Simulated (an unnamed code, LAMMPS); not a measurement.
# A ladder of settings on amorphous SiO1.7 (154 atoms), part 2 of 3

Aim: see how far forces, energy and pressure of amorphous SiO1.7 (154 atoms) move when the settings change, and what each change costs. A setting counts as converged where the r.m.s. difference of forces stays under 1 % of the r.m.s. force.

unnamed code; Kohn-Sham DFT, PBE, PAW (set soft_2), plane waves.

The cell: 57 Si and 97 O. The quench rate of 10 K/ps far exceeds what a furnace or splat quench reaches. The starting topology of bonds comes from the classical model. Only the Γ point is sampled, in a cell whose shortest periodic width is 13 Å.

So far. Step 4 (Functional r2SCAN (500 eV)): Forces differ from the reference by 168 meV/Å r.m.s., 13 % of their size; the pressure by -4.7 GPa. It took 2.3 min and 18 cycles; the reference's time can't be set against it, since the two runs asked for unlike analyses.

### 5. Support functions medium

With localised support functions most steps grow linearly with size, though the diagonalisation grows faster unless the density matrix is cut; this run measures error and cost at this size. Besides, the program derives a nominal cutoff of 464 eV for this run, against the reference's 420.

This step: Kohn-Sham DFT, PBE, PAW (set soft_2), localised support functions (medium) (unnamed code).

The input, input.yaml:

```yaml
crystal:
  lattice:
    - [13.3125, 0.0, 0.0]
    - [0.0, 13.3125, 0.0]
    - [0.0, 0.0, 13.3125]
  atoms:
    [... the 154 atom lines of step 3 ...]
kpoints:
  mp_grid: { grid: [1, 1, 1] }
hamiltonian:
  xc: pbe
scf:
  occupations: { method: fermi_dirac, width: 0.05 }
  eigensolver: { kind: { support_functions: { accuracy: medium } } }
  max_iter: 150
output:
  forces: true
  stress: true
  populations: true
  dos:
    method: { smearing: { sigma: 0.15 } }
    de: 0.1
    projected: { site_lists: { O: [O], Si: [Si] } }
  eigenvalues: true
```

Run with:

```
$ dft run input.yaml --threads 4 --pin off --max-ram 8192MiB --backend cpu --events-out ev --progress --plain --runs-dir out
```

Numbers of over 12 decimals in the logs are rounded to 6 here.

What it wrote:

```text
Warning: scf.eigensolver.kind.support_functions: disabling space-group detection — the functions' gradient is summed over unrotated k-points, so no spatial operation reduces the k-mesh or symmetrises the density; time reversal is kept, so that k and −k are solved as one point where they differ and the mesh holds both, and exact exchange and, on two spinor components, a DFT+U term hold to it where the run has them: [...]
Warning: basis.ecutwfc = 464 eV, auto-derived: no grid that the accuracy of the support functions lays serves the files at the lower one that their records recommend; a deck with other species or settings can derive another value
settings of this run that can trade accuracy for cost: scf.eigensolver.kind.support_functions [...]
[...]
Crystal: 154 atoms, lattice volume = 2359.277 Å³
Basis set: ecut = 464 eV, 53643 PW (Γ), exchange–correlation on 240×240×240 points (8 copies of the dense FFT grid, shifted against one another)
Bands: 486, of which v1, the nominal top of the filled ones, is band 405 counted from 1 (404 counted from 0)
Symmetry: 1 space group operations
k-points: 1
[...]
SCF iter   1: F=—  HF=-91332.501163 eV  |F-HF|=—  |Δ(HF+E_count)|=         —  Δρ=1.03e-1  dr2=3.04e2  ethr=1.00e-1
[...]
SCF iter  13: F=—  HF=-91363.240361 eV  |F-HF|=—  |Δ(HF+E_count)|=   2.62e-3  Δρ=1.18e-5  dr2=4.04e-6  ethr=2.50e-9  κ⁻¹=3.3e-5(r=7)
SCF iter  14: F=-91363.242392 eV  HF=-91363.242392 eV  |F-HF|=2.32e-7  |Δ(HF+E_count)|=   2.03e-3  Δρ=5.87e-6  dr2=1.06e-6  ethr=4.99e-10
SCF 1 converged in 14 iterations: F = -91363.279108 eV  dr2 = 1.06e-6
[...]
output.dos: on the support functions the solved levels are converged up to 2.649 eV from the Fermi level, so that the curves end at 1.840 eV, below the run's highest bands: a larger scf.n_extra_bands or scf.max_iter (beside forces or a stress its default or more) can extend them
SCF converged after 14 iterations
Stability not checked: this state was not tested for a lower state beside it, because the mixer in use, unlike msr1, does not test its closes by its own steps (another_mixer; see scf.mixing.algorithm and scf.lower_state_search)
Free energy (F): -91363.279108 eV
[...]
Internal energy: -91363.067248 eV  (E = F + TS)
E sigma→0 (E₀):  -91363.173178 eV
Entropy (-TS):   -0.211860 eV (-1.376 meV/atom)
Fermi energy:    6.316493 eV
[...]
Σ components = -91363.279108   (vs F -91363.279108, Δ=0.00e0)
--- Forces (eV/Å), atoms counted from 1 ---
  atom   1  Si    -0.31712727     1.96733824    -0.13729058
  atom   2  Si    -0.43457518    -1.97837419     2.07790078
  atom   3  Si    -1.32625730    -0.11171836    -0.35065989
  atom   4  Si    -2.26877903    -4.12249771    -0.22120734
[...]
atom 154  O     -0.09965680    -0.10816796     0.36519596
  max |Σ_I F_I| component: 4.81e-3 eV/Å
--- Stress (GPa, compression-positive) ---
        2.424567      -2.316800       0.140941
       -2.316800       0.932793      -0.337947
        0.140939      -0.337947       1.877690
  P = ⅓ Tr σ = 1.7450 GPa (17.450 kbar)
--- Band table (eV) ---
[...]
--- Löwdin populations: 154 sites ---
  site symbol       q [e]
     0     Si      2.2906
     1     Si      2.3308
     2     Si      2.5979
[...]
153      O      6.7830
  spilling = 0.014477 (of n_electrons = 810.000000)
[...]
```

Run time: 5 min. Hardware: 4 threads of Intel Xeon Platinum 8259CL at 2.50GHz (Skylake/Cascade Lake), shared host; peak memory 7.5 GiB; 20 min of CPU time.

The program notes that the band table was not solved further than the SCF left it, no search for missed states was made and it switched symmetry off.

Keys that differ from the reference: support_functions.accuracy = "medium" and scf.max_iter = 150.

Forces differ from the reference by 0.64 meV/Å r.m.s., 0.05 % of their size, well within a tolerance of 1 %; the energy by -4.6 meV/atom. It took 5 min and 14 cycles; the reference's time can't be set against it, since the two runs asked for unlike analyses.

### 6. Functional RPBE

This functional strengthens the gradient correction of exchange, which tends to weaken binding against PBE.

This step: Kohn-Sham DFT, RPBE, PAW (set soft_2), plane waves (unnamed code).

input.yaml, the sections that differ from step 5:

```yaml
hamiltonian:
  xc: rpbe
scf:
  occupations: { method: fermi_dirac, width: 0.05 }
output:
  forces: true
  stress: true
  populations: true
  dos:
    method: { smearing: { sigma: 0.08 } }
    de: 0.1
    projected: { site_lists: { O: [O], Si: [Si] } }
  eigenvalues: true
# crystal, kpoints: as in step 5
```

What it wrote:

```text
[...]
Crystal: 154 atoms, lattice volume = 2359.277 Å³
Basis set: ecut = 420 eV, 46297 PW (Γ), exchange–correlation on 180×180×180 points (8 copies of the dense FFT grid, shifted against one another)
Bands: 559, of which v1, the nominal top of the filled ones, is band 405 counted from 1 (404 counted from 0)
Symmetry: 1 space group operations
[...]
k-points: 1
[...]
SCF iter   1: F=—  HF=-91709.472459 eV  |F-HF|=—  |Δ(HF+E_count)|=         —  Δρ=1.08e-2  dr2=9.64e0  ethr=1.77e-3  ⟨swp⟩=6.0  Hψ=2693  notcnv=0  defer=77
[...]
SCF iter  17: F=—  HF=-91708.127906 eV  |F-HF|=—  |Δ(HF+E_count)|=   4.91e-8  Δρ=1.82e-6  dr2=1.79e-7  ethr=5.43e-11  ⟨swp⟩=2.0  Hψ=454  notcnv=0  defer=125
SCF iter  18: F=-91708.127906 eV  HF=-91708.127906 eV  |F-HF|=2.10e-8  |Δ(HF+E_count)|=   1.09e-8  Δρ=7.92e-7  dr2=3.74e-8  ethr=1.23e-11  ⟨swp⟩=15.0  Hψ=3222  notcnv=0
SCF 1 converged in 18 iterations: F = -91708.127906 eV  dr2 = 3.74e-8
[...]
SCF converged after 18 iterations
Free energy (F): -91708.127906 eV
[...]
Internal energy: -91707.914860 eV  (E = F + TS)
E sigma→0 (E₀):  -91708.021383 eV
Entropy (-TS):   -0.213045 eV (-1.383 meV/atom)
Fermi energy:    6.521280 eV
[...]
Σ components = -91708.127906   (vs F -91708.127906, Δ=0.00e0)
--- Forces (eV/Å), atoms counted from 1 ---
  atom   1  Si    -0.34668902     1.90922826    -0.18260046
  atom   2  Si    -0.45715025    -1.97976530     2.03258127
  atom   3  Si    -1.33992760    -0.12858407    -0.37514844
  atom   4  Si    -2.22427565    -4.06027233    -0.21601421
[...]
atom 154  O     -0.21360212    -0.09071026     0.36036093
  max |Σ_I F_I| component: 2.96e-5 eV/Å
--- Stress (GPa, compression-positive) ---
        5.077951      -2.297935       0.130242
       -2.297935       3.485818      -0.358043
        0.130240      -0.358042       4.393395
  P = ⅓ Tr σ = 4.3191 GPa (43.191 kbar)
--- Band table (eV) ---
[...]
--- Löwdin populations: 154 sites ---
  site symbol       q [e]
     0     Si      2.2713
     1     Si      2.3118
     2     Si      2.5887
[...]
153      O      6.7928
  spilling = 0.014425 (of n_electrons = 810.000000)
```

It took 55 s on 4 threads; peak memory 3.6 GiB; 3.5 min of CPU time.

Forces differ from the reference by 68 meV/Å r.m.s., 5.3 % of their size; the pressure by +2.6 GPa.

### 7. Cutoff 250 eV

A lower cutoff means fewer plane waves; the question is what that does to the forces. It goes from 420 to 250 eV.

This step: Kohn-Sham DFT, PBE, PAW (set soft_2), plane waves (unnamed code).

Changes to input.yaml since step 6:

```diff
@@ -10,3 +10,3 @@
 hamiltonian:
-  xc: rpbe
+  xc: pbe
 scf:
@@ -22 +22,3 @@
   eigenvalues: true
+basis:
+  ecutwfc: "250 eV"
```

What it wrote:

```text
Warning: basis.ecutwfc = 250 eV is below the records' recommended 420 eV, and the density's cutoff is lower with it unless basis.ecutrho_ratio is high enough to keep the records' density cutoff: compare with a run at a higher cutoff
[...]
Crystal: 154 atoms, lattice volume = 2359.277 Å³
Basis set: ecut = 250 eV, 21247 PW (Γ), exchange–correlation on 144×144×144 points (8 copies of the dense FFT grid, shifted against one another)
Bands: 559, of which v1, the nominal top of the filled ones, is band 405 counted from 1 (404 counted from 0)
Symmetry: 1 space group operations
[...]
k-points: 1
[...]
SCF iter   1: F=—  HF=-91189.016487 eV  |F-HF|=—  |Δ(HF+E_count)|=         —  Δρ=4.88e-2  dr2=2.68e1  ethr=1.77e-3  ⟨swp⟩=5.0  Hψ=2307  notcnv=0  defer=125
[...]
SCF iter  16: F=-91183.578248 eV  HF=-91183.578248 eV  |F-HF|=3.57e-8  |Δ(HF+E_count)|=   7.63e-9  Δρ=1.16e-6  dr2=5.68e-8  ethr=1.23e-11  ⟨swp⟩=15.0  Hψ=3111  notcnv=0
SCF 1 converged in 16 iterations: F = -91183.578248 eV  dr2 = 5.68e-8
[...]
SCF converged after 16 iterations
Free energy (F): -91183.578248 eV
[...]
Internal energy: -91183.377286 eV  (E = F + TS)
E sigma→0 (E₀):  -91183.477767 eV
Entropy (-TS):   -0.200962 eV (-1.305 meV/atom)
Fermi energy:    6.256471 eV
[...]
--- Forces (eV/Å), atoms counted from 1 ---
  atom   1  Si    -0.43162357     1.80022332    -0.21013100
  atom   2  Si    -0.43929423    -1.97065953     2.13544767
  atom   3  Si    -1.34800688    -0.14755356    -0.37755977
  atom   4  Si    -2.29976754    -4.06830850    -0.17320812
  atom   5  Si     0.55277121    -0.29690020    -0.36223024
  atom   6  Si     0.68237791    -0.41358355     6.37576079
  atom   7  Si     1.72173812     1.12067342     3.64840384
  atom   8  Si    -0.09155229    -1.69402573     0.09635659
  atom   9  Si    -3.93152088     2.14785801     1.86721297
  atom  10  Si    -0.02932790     0.79252071     0.51941757
  atom  11  Si     0.55472093    -2.49536079     1.38770826
  atom  12  Si    -1.10727943     1.78421633    -3.37141070
  atom  13  Si     0.91439260     0.00998297    -0.34362927
  atom  14  Si     2.99228932    -0.30736377    -5.54721995
[...]
atom 153  O     -0.05850632     0.32073487    -0.25329758
  atom 154  O     -0.36036456    -0.07426356     0.40981282
  max |Σ_I F_I| component: 8.42e-4 eV/Å
--- Stress (GPa, compression-positive) ---
        4.295488      -2.327515       0.122696
       -2.327516       2.592306      -0.333429
        0.122695      -0.333428       3.488939
  P = ⅓ Tr σ = 3.4589 GPa (34.589 kbar)
--- Band table (eV) ---
[...]
--- Löwdin populations: 154 sites ---
  site symbol       q [e]
     0     Si      2.2585
     1     Si      2.3008
     2     Si      2.5703
[...]
153      O      6.8126
  spilling = 0.013038 (of n_electrons = 810.000000)
```

It took 31 s on 4 threads; peak memory 2.1 GiB.

The program notes that the cutoff lies under the one recommended for these potentials.

Forces differ from the reference by 103 meV/Å r.m.s., 8.1 % of their size, far over a tolerance of 1 %; the energy by +1162 meV/atom and the pressure by +1.7 GPa. The setting is coarser than the default on purpose.

### 8. Cutoff 500 eV

A higher cutoff tests whether the basis of the reference is converged. It goes from 420 to 500 eV.

Changes to input.yaml since step 7:

```diff
@@ -16,3 +16,3 @@
   stress: true
-  populations: true
+  populations: intrinsic
   dos:
@@ -23,2 +23,2 @@
 basis:
-  ecutwfc: "250 eV"
+  ecutwfc: "500 eV"
```

What it wrote:

```text
[...]
Crystal: 154 atoms, lattice volume = 2359.277 Å³
Basis set: ecut = 500 eV, 60005 PW (Γ), exchange–correlation on 200×200×200 points (8 copies of the dense FFT grid, shifted against one another)
Bands: 559, of which v1, the nominal top of the filled ones, is band 405 counted from 1 (404 counted from 0)
Symmetry: 1 space group operations
[...]
k-points: 1
[...]
SCF iter   1: F=—  HF=-91364.327128 eV  |F-HF|=—  |Δ(HF+E_count)|=         —  Δρ=1.04e-2  dr2=8.89e0  ethr=1.77e-3  ⟨swp⟩=6.0  Hψ=2698  notcnv=0  defer=79
[...]
SCF iter  16: F=—  HF=-91363.028510 eV  |F-HF|=—  |Δ(HF+E_count)|=   3.38e-8  Δρ=2.04e-6  dr2=2.01e-7  ethr=8.85e-11  ⟨swp⟩=2.0  Hψ=449  notcnv=0  defer=125
SCF iter  17: F=-91363.028510 eV  HF=-91363.028510 eV  |F-HF|=4.73e-8  |Δ(HF+E_count)|=   6.48e-9  Δρ=1.19e-6  dr2=7.93e-8  ethr=1.23e-11  ⟨swp⟩=15.0  Hψ=3257  notcnv=0
SCF 1 converged in 17 iterations: F = -91363.028510 eV  dr2 = 7.93e-8
[...]
SCF converged after 17 iterations
Free energy (F): -91363.028510 eV
[...]
Internal energy: -91362.816380 eV  (E = F + TS)
E sigma→0 (E₀):  -91362.922445 eV
Entropy (-TS):   -0.212130 eV (-1.377 meV/atom)
Fermi energy:    6.316724 eV
[...]
Σ components = -91363.028510   (vs F -91363.028510, Δ=0.00e0)
--- Forces (eV/Å), atoms counted from 1 ---
  atom   1  Si    -0.31747164     1.96602171    -0.13875400
  atom   2  Si    -0.43449555    -1.97770361     2.07782979
  atom   3  Si    -1.32637166    -0.11186766    -0.34979259
  atom   4  Si    -2.26857019    -4.12205123    -0.22110986
[...]
atom 154  O     -0.10041236    -0.10829570     0.36524822
  max |Σ_I F_I| component: 8.63e-5 eV/Å
--- Stress (GPa, compression-positive) ---
        2.435580      -2.315761       0.140612
       -2.315762       0.943110      -0.338094
        0.140611      -0.338093       1.887602
  P = ⅓ Tr σ = 1.7554 GPa (17.554 kbar)
--- Band table (eV) ---
[...]
--- intrinsic populations: 154 sites ---
  site symbol       q [e]
     0     Si      2.3143
     1     Si      2.3563
     2     Si      2.6377
[...]
153      O      6.8850
  spilling = 0.000000 (of n_electrons = 810.000000)
```

It took 69 s on 4 threads; peak memory 4.5 GiB; 4.4 min of CPU time.

Forces differ from the reference by 0.68 meV/Å r.m.s., 0.053 % of their size, well within a tolerance of 1 %; the energy by -3.0 meV/atom.

### 9. Functional LDA

LDA has no gradient correction and tends to overbind.

This step: Kohn-Sham DFT, LDA, PAW (set soft_2), plane waves (unnamed code).

input.yaml, the sections that differ from step 8:

```yaml
hamiltonian:
  xc: lda
output:
  forces: true
  stress: true
  populations: true
  dos:
    method: { smearing: { sigma: 0.15 } }
    de: 0.1
    projected: { site_lists: { O: [O], Si: [Si] } }
  eigenvalues: true
# crystal, kpoints, scf: as in step 8
# basis: removed
```

What it wrote:

```text
[...]
Crystal: 154 atoms, lattice volume = 2359.277 Å³
Basis set: ecut = 420 eV, 46297 PW (Γ)
Bands: 559, of which v1, the nominal top of the filled ones, is band 405 counted from 1 (404 counted from 0)
Symmetry: 1 space group operations
[...]
k-points: 1
[...]
SCF iter   1: F=—  HF=-88642.504982 eV  |F-HF|=—  |Δ(HF+E_count)|=         —  Δρ=1.62e-2  dr2=1.19e1  ethr=1.77e-3  ⟨swp⟩=6.0  Hψ=2697  notcnv=0  defer=78
[...]
SCF iter  17: F=—  HF=-88640.229185 eV  |F-HF|=—  |Δ(HF+E_count)|=   2.10e-8  Δρ=1.32e-6  dr2=1.03e-7  ethr=3.73e-11  ⟨swp⟩=2.0  Hψ=449  notcnv=0  defer=125
SCF iter  18: F=-88640.229185 eV  HF=-88640.229185 eV  |F-HF|=2.06e-8  |Δ(HF+E_count)|=   7.95e-9  Δρ=6.69e-7  dr2=2.70e-8  ethr=1.23e-11  ⟨swp⟩=15.0  Hψ=3024  notcnv=0
SCF 1 converged in 18 iterations: F = -88640.229185 eV  dr2 = 2.70e-8
[...]
SCF converged after 18 iterations
Free energy (F): -88640.229185 eV
[...]
Internal energy: -88640.011375 eV  (E = F + TS)
E sigma→0 (E₀):  -88640.120280 eV
Entropy (-TS):   -0.217810 eV (-1.414 meV/atom)
Fermi energy:    5.933385 eV
[...]
Σ components = -88640.229185   (vs F -88640.229185, Δ=0.00e0)
--- Forces (eV/Å), atoms counted from 1 ---
  atom   1  Si    -0.20701054     2.13793102    -0.02408082
  atom   2  Si    -0.39147484    -1.96467287     2.13154808
  atom   3  Si    -1.29047832    -0.09825054    -0.35048358
  atom   4  Si    -2.32721498    -4.24412546    -0.22917916
[...]
atom 154  O      0.20940141    -0.13138205     0.36044822
  max |Σ_I F_I| component: 2.61e-4 eV/Å
--- Stress (GPa, compression-positive) ---
       -3.588684      -2.389069       0.152450
       -2.389069      -4.826839      -0.289038
        0.152450      -0.289038      -3.816237
  P = ⅓ Tr σ = -4.0773 GPa (-40.773 kbar)
--- Band table (eV) ---
[...]
--- Löwdin populations: 154 sites ---
  site symbol       q [e]
     0     Si      2.3324
     1     Si      2.3722
     2     Si      2.6188
[...]
153      O      6.7594
  spilling = 0.014694 (of n_electrons = 810.000000)
```

Elapsed: 53 s, on 4 threads; peak memory 3.4 GiB; 3.3 min of CPU time.

Forces differ from the reference by 159 meV/Å r.m.s., 12 % of their size; the pressure by -5.8 GPa.

### 10. What each setting buys

Differences are against the plane-wave reference (Kohn-Sham DFT, PBE, PAW (set soft_2), plane waves), whose r.m.s. force component is 1.28 eV/Å. Energies are set beside the reference only for runs with its functional, potentials and electron count. The program adds a Pulay correction for the finite basis to its stress, so pressure follows the cutoff otherwise than in a code without one. Times are for 4 threads of Intel Xeon Platinum 8259CL at 2.50GHz (Skylake/Cascade Lake), shared host. The reference's time includes grids, which some other runs skip.

| run | Δ force, r.m.s. (meV/Å) | share of r.m.s. force (%) | Δ energy (meV/atom) | Δ pressure (GPa) | cycles | time | host memory (GiB) |
| --- | --- | --- | --- | --- | --- | --- | --- |
| reference | - | - | - | - | 17 | 56 s | 3.6 |
| functional r2SCAN (500 eV) | 168 | 13.1 | - | -4.74 | 18 | 2.3 min | 6.8 |
| support functions medium | 0.641 | 0.05 | -4.61 | 0.002 | 14 | 5 min | 7.5 |
| functional RPBE | 67.7 | 5.28 | - | 2.58 | 18 | 55 s | 3.6 |
| cutoff 250 eV | 103 | 8.05 | 1162 | 1.72 | 16 | 31 s | 2.1 |
| cutoff 500 eV | 0.681 | 0.0531 | -2.99 | 0.0125 | 17 | 69 s | 4.5 |
| functional LDA | 159 | 12.4 | - | -5.82 | 18 | 53 s | 3.4 |

[end of part 2 of 3]

[Logs are printed without paths, hosts, clocks, repeated set-up lines and the standing remarks that a program may print on its own settings, such as how far it seeks lower states.]

[Hosts, paths, dates, database ids (printed as entryN), source tags and the programs' standing remarks are cut or masked in the printed files.]
